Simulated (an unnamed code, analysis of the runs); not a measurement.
# Scatterers in a linear Ir chain, part 2 of 3

Wanted: T(E), conductance and thermopower of the chain with each of a few defects.

unnamed code; DFT PBE, plane waves, PAW; relaxation of a chain's period (the session's first sound run).

So far, conductance of the junction (G₀): step 4 (the open system) 2.41. Also conductance of the lead as this run defines it (G₀): step 3 (the perfect wire) 5.00.

### Step 6. Relaxation of the scattering region

This step: DFT PBE, plane waves, PAW; relaxation of a junction in a chain, ends held (unnamed code).

System of this step: linear Ir chain, two Ir replaced by Ni, 3 periods apart. The cell holds 12 atoms: 10 Ir and 2 Ni. Its edges and angles: a = 7.500 Å, b = 7.500 Å, c = 26.784 Å, α = 90.0°, β = 90.0°, γ = 90.0°. Regions: held atoms, 8 atoms (7 Ir and 1 Ni); free atoms, 4 atoms (3 Ir and 1 Ni). Vacuum lies along a and b. The structure's axis is c.

4 atoms at the defect are free to relax, while 8 are held, a defect atom among them, so that the ends still repeat as a lead.

input.yaml

```yaml
crystal:
  lattice:
    - [7.5, 0.0, 0.0]
    - [0.0, 7.5, 0.0]
    - [0.0, 0.0, 26.7840048445]
  atoms:
    - { symbol: Ir, position: [0.5, 0.5, 0.0], spin: 0.46 }
    - { symbol: Ir, position: [0.5, 0.5, 0.085237455], spin: 0.46 }
    - { symbol: Ir, position: [0.5, 0.5, 0.17047491], spin: 0.46 }
    - { symbol: Ir, position: [0.5, 0.5, 0.255712365], spin: 0.46 }
    - { symbol: Ir, position: [0.5, 0.5, 0.340949819], spin: 0.46 }
    - { symbol: Ni, position: [0.5, 0.5, 0.42047491], spin: 1.0 }
    - { symbol: Ir, position: [0.5, 0.5, 0.5], spin: 0.46 }
    - { symbol: Ir, position: [0.5, 0.5, 0.585237455], spin: 0.46 }
    - { symbol: Ni, position: [0.5, 0.5, 0.664762545], spin: 1.0 }
    - { symbol: Ir, position: [0.5, 0.5, 0.744287635], spin: 0.46 }
    - { symbol: Ir, position: [0.5, 0.5, 0.82952509], spin: 0.46 }
    - { symbol: Ir, position: [0.5, 0.5, 0.914762545], spin: 0.46 }
magnetization:
  spin_polarized: true
kpoints:
  mp_grid: { grid: [1, 1, 3] }
scf:
  occupations: { method: fermi_dirac, width: 0.05 }
hamiltonian:
  xc: pbe
relax:
  constraints: [{ sites: [0, 1, 2, 3, 8, 9, 10, 11] }]
  f_tol: 0.03
  max_steps: 40
```

On the command line:

```bash
$ dft run input.yaml --threads 4 --pin off --max-ram 8192MiB --backend cpu --events-out ev --progress --plain --runs-dir out
```

It took 2.5 min on 4 threads of Arm Neoverse V1, shared host; peak memory 3.1 GiB; 7.4 min of CPU time.

Relaxation path:

```csv
step,energy less that of the first step (eV),largest force component (eV/Å)
1,0.0000,2.3631
2,-0.1969,0.3569
3,-0.2011,0.0898
4,-0.2013,0.0094
```

The atoms that moved most (Å):

```csv
atom,dx,dy,dz,length
Ir5,0.000,0.000,-0.065,0.065
Ir7,0.000,0.000,0.063,0.063
Ir8,0.000,0.000,-0.036,0.036
Ni6,0.000,0.000,0.027,0.027
```

Numbers from this step:

* energy at zero smearing: -130988.1371 eV
* total moment: 6.112 μB
* absolute moment: 6.361 μB

Site moment by atom:

```csv
atom,site moment (μB)
Ir1,0.516
Ir2,0.552
Ir3,0.327
Ir4,0.378
Ir5,0.535
Ni6,0.204
Ir7,0.221
Ir8,0.208
Ni9,0.206
Ir10,0.570
Ir11,0.441
Ir12,0.298
```

The largest force component on a free atom ends at 0.009 eV/Å, under the limit of 0.03. The first Ni ends nearest to Ir at 2.17 Å and Ir at 2.22 Å; its sphere holds +0.20 μB.

### Step 7. The open system

This step: DFT PBE, plane waves, PAW; transmission of a junction in a chain (unnamed code).

The transmission is computed for this geometry in the same way.

input.yaml

```yaml
crystal:
  lattice:
    - [7.5, 0.0, 0.0]
    - [0.0, 7.5, 0.0]
    - [0.0, 0.0, 26.7840048445]
  atoms:
    - { symbol: Ir, position: [0.5, 0.5, -1.0e-10], spin: 0.46 }
    - { symbol: Ir, position: [0.5, 0.5, 0.0852374549], spin: 0.46 }
    - { symbol: Ir, position: [0.5, 0.5, 0.1704749099], spin: 0.46 }
    - { symbol: Ir, position: [0.5, 0.5, 0.2557123649], spin: 0.46 }
    - { symbol: Ir, position: [0.5, 0.5, 0.3385335677], spin: 0.53 }
    - { symbol: Ni, position: [0.5, 0.5, 0.4214707691], spin: 0.2 }
    - { symbol: Ir, position: [0.5, 0.5, 0.5023704625], spin: 0.22 }
    - { symbol: Ir, position: [0.5, 0.5, 0.5838783087], spin: 0.21 }
    - { symbol: Ni, position: [0.5, 0.5, 0.6647625449], spin: 1.0 }
    - { symbol: Ir, position: [0.5, 0.5, 0.7442876354], spin: 0.46 }
    - { symbol: Ir, position: [0.5, 0.5, 0.8295250899], spin: 0.46 }
    - { symbol: Ir, position: [0.5, 0.5, 0.9147625449], spin: 0.46 }
magnetization:
  spin_polarized: true
kpoints:
  mp_grid: { grid: [1, 1, 5] }
scf:
  occupations: { method: fermi_dirac, width: 0.05 }
hamiltonian:
  xc: pbe
output:
  transmission:
    e_range: [-2, 2]
    de: 0.035
    kmesh: [1, 1]
    reduced_basis: true
    leads: [[11, 0]]
  dos: { projected: true, e_range: [-4, 3] }
  write_potential: true
  write_density: true
  volumetric_format: npy
```

Wall time 2.7 min (4 threads); peak memory 4.1 GiB.

Numbers from this step:

| Property | Result |
| --- | --- |
| energy at zero smearing | -130988.1095 eV |
| total moment | 6.230 μB |
| absolute moment | 6.431 μB |
| transmission at the energy nearest the Fermi level, spin up | 2.507 |
| transmission at the energy nearest the Fermi level, spin down | 3.818 |
| step of the lead's Hamiltonian | 84.5 meV |
| conductance of the junction | 3.147 G₀ |

Table of transmission by energy, zero at the Fermi level:

```csv
energy (eV),spin up,spin down
-2.000,3.72,2.39
-1.790,3.17,3.32
-1.615,3.01,3.13
-1.545,4.11,3.08
-1.405,2.80,3.00
-1.195,3.76,2.94
-0.985,4.18,3.51
-0.810,3.94,3.42
-0.670,3.32,4.15
-0.600,2.73,3.20
-0.390,2.70,2.39
-0.355,3.62,2.40
-0.215,2.41,2.57
-0.040,2.47,4.39
-0.005,2.51,3.82
0.205,3.02,3.13
0.310,3.49,3.48
0.415,3.17,3.77
0.590,2.83,3.55
0.800,2.29,2.86
1.010,1.77,2.28
1.185,1.46,1.88
1.395,1.22,1.52
1.605,1.08,1.28
1.815,0.962,1.14
```

The open channels of the lead by energy, zero at the Fermi level:

```csv
energy (eV),spin up,spin down
-2.00,4,3
-1.90,4,4
-1.79,6,4
-1.69,6,4
-1.58,6,4
-1.48,6,4
-1.37,6,4
-1.23,6,6
-1.12,6,6
-1.02,6,6
-0.92,6,6
-0.81,6,6
-0.70,6,6
-0.60,6,6
-0.49,6,6
-0.39,6,6
-0.28,4,6
-0.18,4,6
-0.07,4,6
-0.01,4,6
0.07,4,6
0.17,4,6
0.28,4,6
0.38,4,4
0.48,4,4
0.59,4,4
0.69,3,4
0.80,3,4
0.91,3,4
1.01,3,4
1.11,3,4
1.22,3,3
1.36,3,3
1.47,3,3
1.57,3,3
1.68,3,3
1.78,3,3
1.89,3,3
1.99,1,3
```

Projected DOS an atom over height of the atomic layer and energy from the Fermi level. Layers: Ir Ir Ir Ir Ni Ir Ir Ni Ir Ir Ir Ir (hydrogen named only where alone); broadened by a Gaussian of 0.15 eV, since few k-points sample the long cell.

Ten even steps from '0' (0.16 states/eV) to '9' (5.68 states/eV), each cell a mean:
```
000000000000
011101101110
112101111211
112112211211
222214412222
333424414433
433526525334
554545535455
453572355444
553593395444
564575485565
455456664454
435444544534
435343333434
222232231212
111131120101
010120020000
110110021010
110110021010
100100001101
201100002101
001101101221
```
Columns: height of the atomic layer (Å) from 2.28 to 26.8; rows upwards: energy from the Fermi level (eV) from -3.98 to 1.47.

The conductance is 3.15 G₀, with 4 spin-up and 6 spin-down channels open in the lead. The lead's Hamiltonian steps by 84.5 meV, which the program calls too much for a lead. The largest term of the program's error estimate is 24 %.

### Step 8. Conductance and thermopower from T(E)

This step: Landauer integrals over the computed T(E), interpolated linearly between its energies (analysis of the runs above).

This step gave:

```
conductance at 300 K, interpolated from T(E) : 3.145 G₀
thermopower at 300 K                         : 6.522 μV/K
Lorenz number over L0                        : 0.9678
spin polarisation of the transmission        : -19.93 %
```

T(E) held rigid; rough near sharp steps of T(E). The conductance at 300 K by shift of the leads' level:

shift of the leads' level (eV), conductance at 300 K (G₀) and a bar from the least value:
```
    -1.65       3.11 ######################
    -1.55       3.27 ########################
    -1.40       2.94 ####################
    -1.30       3.12 ######################
    -1.20       3.34 #########################
    -1.10       3.49 ##########################
    -0.95       3.80 ##############################
    -0.85       3.69 #############################
    -0.75       3.78 ##############################
    -0.65       3.45 ##########################
    -0.50       2.57 ################
    -0.40       2.59 ################
    -0.30       2.52 ################
    -0.15       2.76 ##################
    -0.05       3.25 ########################
     0.05       2.98 #####################
     0.15       2.95 ####################
     0.30       3.41 ##########################
     0.40       3.47 ##########################
     0.50       3.35 #########################
     0.65       3.00 #####################
     0.75       2.72 ##################
     0.85       2.44 ###############
     0.95       2.17 ############
     1.10       1.83 ########
     1.20       1.65 ######
     1.30       1.49 ####
     1.40       1.37 ##
     1.55       1.22 #
     1.65       1.15
```

T(E) held rigid; rough near sharp steps of T(E). The thermopower at 300 K by shift of the leads' level:

```csv
shift of the leads' level (eV),thermopower at 300 K (μV/K)
-1.6,-4.00
-1.4,0.821
-1.2,-2.84
-1.0,-3.39
-0.8,-1.86
-0.6,17.3
-0.4,-3.92
-0.2,-7.37
0.0,6.52
0.2,-7.25
0.4,1.30
0.6,6.01
0.8,8.04
1.0,8.31
1.2,7.49
1.4,6.09
1.6,4.59
```

The two levels move by half the bias each and T(E) is held rigid. The current from the zero-bias T(E) by bias:

```csv
bias (V),current from the zero-bias T(E) (μA)
0.000,0
0.100,24.3
0.200,48.0
0.300,70.6
0.400,92.5
0.500,115
0.600,137
0.700,160
0.800,184
0.900,207
1.000,230
1.100,253
1.200,277
1.300,302
1.400,327
1.500,352
1.600,377
1.700,401
1.800,425
1.900,448
2.000,471
```

The thermopower is 6.52 μV/K. The Lorenz ratio is 0.97, where the Wiedemann-Franz law gives 1. Moving the level by up to 0.1 eV either way gives -12 to 6.5 μV/K.

### Step 9. Relaxation of the scattering region

This step: DFT PBE, plane waves, PAW; relaxation of a junction in a chain, ends held (unnamed code).

System of this step: linear Ir chain, one Ir replaced by Na. The cell holds 12 atoms: 11 Ir and 1 Na. Its edges and angles: a = 7.500 Å, b = 7.500 Å, c = 27.846 Å, α = 90.0°, β = 90.0°, γ = 90.0°. Regions: held atoms, 7 atoms (7 Ir); free atoms, 5 atoms (4 Ir and 1 Na). Vacuum lies along a and b. The structure's axis is c.

5 atoms at the defect are free to relax, while 7 stay where the perfect chain has them, so that the ends still repeat as a lead.

input.yaml

```yaml
crystal:
  lattice:
    - [7.5, 0.0, 0.0]
    - [0.0, 7.5, 0.0]
    - [0.0, 0.0, 27.8460048445]
  atoms:
    - { symbol: Ir, position: [0.5, 0.5, 0.0], spin: 0.46 }
    - { symbol: Ir, position: [0.5, 0.5, 0.081986641], spin: 0.46 }
    - { symbol: Ir, position: [0.5, 0.5, 0.163973282], spin: 0.46 }
    - { symbol: Ir, position: [0.5, 0.5, 0.245959923], spin: 0.46 }
    - { symbol: Ir, position: [0.5, 0.5, 0.327946564], spin: 0.46 }
    - { symbol: Ir, position: [0.5, 0.5, 0.409933205], spin: 0.46 }
    - { symbol: Na, position: [0.5, 0.5, 0.5] }
    - { symbol: Ir, position: [0.5, 0.5, 0.590066795], spin: 0.46 }
    - { symbol: Ir, position: [0.5, 0.5, 0.672053436], spin: 0.46 }
    - { symbol: Ir, position: [0.5, 0.5, 0.754040077], spin: 0.46 }
    - { symbol: Ir, position: [0.5, 0.5, 0.836026718], spin: 0.46 }
    - { symbol: Ir, position: [0.5, 0.5, 0.918013359], spin: 0.46 }
magnetization:
  spin_polarized: true
kpoints:
  mp_grid: { grid: [1, 1, 3] }
scf:
  occupations: { method: fermi_dirac, width: 0.05 }
hamiltonian:
  xc: pbe
relax:
  constraints: [{ sites: [0, 1, 2, 3, 9, 10, 11] }]
  f_tol: 0.03
  max_steps: 40
```

It took 1.8 min on 4 threads; peak memory 3.1 GiB.

The steps of the relaxation:

```csv
step,energy less that of the first step (eV),largest force component (eV/Å)
1,0.0000,2.2386
2,-0.4196,0.4921
3,-0.4321,0.0504
4,-0.4323,0.0015
```

The run keeps the 16 symmetry operations that it works with, so distortions that break them were not tested.

The atoms that moved most (Å):

```csv
atom,dx,dy,dz,length
Ir8,0.000,0.000,0.168,0.168
Ir6,0.000,0.000,-0.168,0.168
Ir9,0.000,0.000,0.089,0.089
Ir5,0.000,0.000,-0.089,0.089
```

Numbers from this step:

```
energy at zero smearing : -132731.6151 eV
total moment            : 6.083 μB
absolute moment         : 6.348 μB
```

Site moment by atom:

```csv
atom,site moment (μB)
Ir1,0.241
Ir2,0.456
Ir3,0.564
Ir4,0.275
Ir5,0.302
Ir6,0.464
Na7,-0.002
Ir8,0.464
Ir9,0.302
Ir10,0.275
Ir11,0.564
Ir12,0.456
```

The largest force component on a free atom ends at 0.002 eV/Å, under the limit of 0.03. Na ends nearest to Ir at 2.68 Å and Ir at 2.68 Å.

### Step 10. The open system

This step: DFT PBE, plane waves, PAW; transmission of a junction in a chain (unnamed code).

input.yaml

```yaml
crystal:
  lattice:
    - [7.5, 0.0, 0.0]
    - [0.0, 7.5, 0.0]
    - [0.0, 0.0, 27.8460048445]
  atoms:
    - { symbol: Ir, position: [0.5, 0.5, 0.0], spin: 0.46 }
    - { symbol: Ir, position: [0.5, 0.5, 0.081986641], spin: 0.46 }
    - { symbol: Ir, position: [0.5, 0.5, 0.163973282], spin: 0.46 }
    - { symbol: Ir, position: [0.5, 0.5, 0.245959923], spin: 0.46 }
    - { symbol: Ir, position: [0.5, 0.5, 0.3247642355], spin: 0.3 }
    - { symbol: Ir, position: [0.5, 0.5, 0.4038988918], spin: 0.46 }
    - { symbol: Na, position: [0.5, 0.5, 0.5] }
    - { symbol: Ir, position: [0.5, 0.5, 0.5961011082], spin: 0.46 }
    - { symbol: Ir, position: [0.5, 0.5, 0.6752357645], spin: 0.3 }
    - { symbol: Ir, position: [0.5, 0.5, 0.754040077], spin: 0.46 }
    - { symbol: Ir, position: [0.5, 0.5, 0.836026718], spin: 0.46 }
    - { symbol: Ir, position: [0.5, 0.5, 0.918013359], spin: 0.46 }
magnetization:
  spin_polarized: true
kpoints:
  mp_grid: { grid: [1, 1, 5] }
scf:
  occupations: { method: fermi_dirac, width: 0.05 }
hamiltonian:
  xc: pbe
output:
  transmission:
    e_range: [-2, 2]
    de: 0.035
    kmesh: [1, 1]
    reduced_basis: true
    leads: [[11, 0]]
  dos: { projected: true, e_range: [-4, 3] }
  write_potential: true
  write_density: true
  volumetric_format: npy
```

It took 2 min on 4 threads; peak memory 3.6 GiB.

Numbers from this step:

| Quantity | Value |
| --- | --- |
| energy at zero smearing | -132731.6125 eV |
| total moment | 6.084 μB |
| absolute moment | 6.343 μB |
| transmission at the energy nearest the Fermi level, spin up | 0.2791 |
| transmission at the energy nearest the Fermi level, spin down | 0.3362 |
| step of the lead's Hamiltonian | 82 meV |
| conductance of the junction | 0.3080 G₀ |

Transmission against energy, zero at the Fermi level:

```csv
energy (eV),spin up,spin down
-2.00,0.0664,0.0108
-1.90,0.0534,0.0200
-1.79,0.0501,0.0271
-1.69,0.0546,0.0367
-1.58,0.0643,0.0512
-1.48,0.0813,0.0731
-1.37,0.104,0.101
-1.23,0.136,0.135
-1.12,0.153,0.150
-1.02,0.165,0.161
-0.92,0.176,0.173
-0.81,0.188,0.189
-0.70,0.203,0.208
-0.60,0.219,0.227
-0.49,0.235,0.246
-0.39,0.250,0.263
-0.28,0.257,0.279
-0.18,0.264,0.296
-0.07,0.273,0.319
-0.01,0.279,0.336
0.07,0.286,0.348
0.17,0.299,0.373
0.28,0.314,0.395
0.38,0.326,0.406
0.48,0.323,0.403
0.59,0.304,0.396
0.69,0.316,0.399
0.80,0.345,0.415
0.91,0.387,0.444
1.01,0.420,0.519
1.11,0.454,0.361
1.22,0.487,0.471
1.36,0.534,0.546
1.47,0.569,0.592
1.57,0.605,0.635
1.68,0.639,0.677
1.78,0.668,0.719
1.89,0.692,0.758
1.99,0.709,0.788
```

Open channels of the lead against energy, zero at the Fermi level:

```csv
energy (eV),spin up,spin down
-2.000,4,4
-1.895,4,4
-1.790,4,4
-1.685,5,4
-1.615,6,4
-1.510,6,4
-1.405,6,4
-1.300,6,6
-1.195,6,6
-1.090,6,6
-0.985,6,6
-0.915,6,6
-0.810,6,6
-0.705,6,6
-0.600,6,6
-0.495,6,6
-0.390,6,6
-0.285,6,6
-0.215,6,6
-0.110,4,6
-0.005,4,6
0.100,4,6
0.205,4,4
0.310,4,4
0.415,4,4
0.485,4,4
0.590,4,4
0.695,4,4
0.800,4,4
0.905,3,4
1.010,3,4
1.115,3,3
1.185,3,3
1.290,3,3
1.395,3,3
1.500,3,3
1.605,3,3
1.710,3,3
1.815,3,3
1.885,3,3
```

Projected DOS an atom over height of the atomic layer and energy from the Fermi level. Layers: Ir Ir Ir Ir Ir Ir Na Ir Ir Ir Ir Ir (hydrogen named only where alone); broadened by a Gaussian of 0.15 eV, since few k-points sample the long cell.

Ten even steps from '_' (0.00 states/eV) to '@' (4.47 states/eV), each cell a mean:
```
____..::....__....::..__
__..::::::..__..::::::..
....::..::..__..::..::..
--::..::--::__::--::..::
++==::--====__====--::==
======--==**__**==--====
++==++--==%%__%%==--++==
####%%++++@@__@@++++%%##
++******--@@__@@--******
++++****::%%__%%::****++
@@******::##__##::******
@@++##******__******##++
==++++==##--__--##==++++
--**--**##==__==##**--**
..++..##==++__++==##..++
__::..--::--__--::--..::
::__::::..::__::..::::__
::__::..__..__..__..::__
____..______________..__
__::--__....__....__--::
..::--__..::__::..__--::
==::..__....__....__..::
```
Columns: height of the atomic layer (Å) from 0 to 25.6 (not evenly spaced); rows upwards: energy from the Fermi level (eV) from -3.98 to 1.47.

The conductance is 0.308 G₀, with 4 spin-up and 6 spin-down channels open in the lead. The lead's Hamiltonian steps by 82.0 meV, which the program calls too much for a lead. The largest term of the program's error estimate is 8 %.

### Step 11. Landauer integrals

This step: Landauer integrals over the computed T(E), interpolated linearly between its energies (analysis of the runs above).

This step gave:

```yaml
conductance_at_300_k_interpolated_from_t_e: 0.3080 G₀
thermopower_at_300_k: -3.705 μV/K
lorenz_number_over_l0: 0.9982
spin_polarisation_of_the_transmission: -9.311 %
```

T(E) held rigid; rough near sharp steps of T(E). Conductance at 300 K against shift of the leads' level:

```csv
shift of the leads' level (eV),conductance at 300 K (G₀)
-1.65,0.0495
-1.55,0.0633
-1.40,0.0953
-1.30,0.120
-1.20,0.140
-1.10,0.154
-0.95,0.171
-0.85,0.183
-0.75,0.198
-0.65,0.215
-0.50,0.240
-0.40,0.254
-0.30,0.266
-0.15,0.285
-0.05,0.300
0.05,0.316
0.15,0.332
0.30,0.357
0.40,0.365
0.50,0.360
0.65,0.354
0.75,0.370
0.85,0.398
0.95,0.441
1.10,0.439
1.20,0.467
1.30,0.515
1.40,0.555
1.55,0.613
1.65,0.649
```

T(E) held rigid; rough near sharp steps of T(E). Thermopower at 300 K against shift of the leads' level:

shift of the leads' level (eV), thermopower at 300 K (μV/K) and a bar from the least value:
```
    -1.65      -16.1 ####
    -1.55      -19.7 
    -1.40      -18.6 #
    -1.30      -14.0 ######
    -1.20       -9.0 ###########
    -1.10       -5.8 ###############
    -0.95       -4.9 ################
    -0.85       -5.5 ###############
    -0.75       -5.9 ##############
    -0.65       -5.8 ###############
    -0.50       -4.7 ################
    -0.40       -3.9 #################
    -0.30       -3.1 #################
    -0.15       -3.6 #################
    -0.05       -3.9 #################
     0.05       -3.6 #################
     0.15       -3.9 #################
     0.30       -2.6 ##################
     0.40       -0.4 ####################
     0.50        1.8 #######################
     0.65       -1.6 ###################
     0.75       -4.4 ################
     0.85       -6.2 ##############
     0.95      -10.5 ##########
     1.10        8.9 ##############################
     1.20       -7.9 ############
     1.30       -6.2 ##############
     1.40       -5.2 ###############
     1.55       -4.4 ################
     1.65       -4.0 ################
```

(Part 2 of 3 ends here.)

[Logs are printed without paths, hosts, clocks, repeated set-up lines and the standing remarks that a program may print on its own settings, such as how far it seeks lower states.]

[Hosts, paths, dates, database ids (printed as entryN), source tags and the programs' standing remarks are cut or masked in the printed files.]
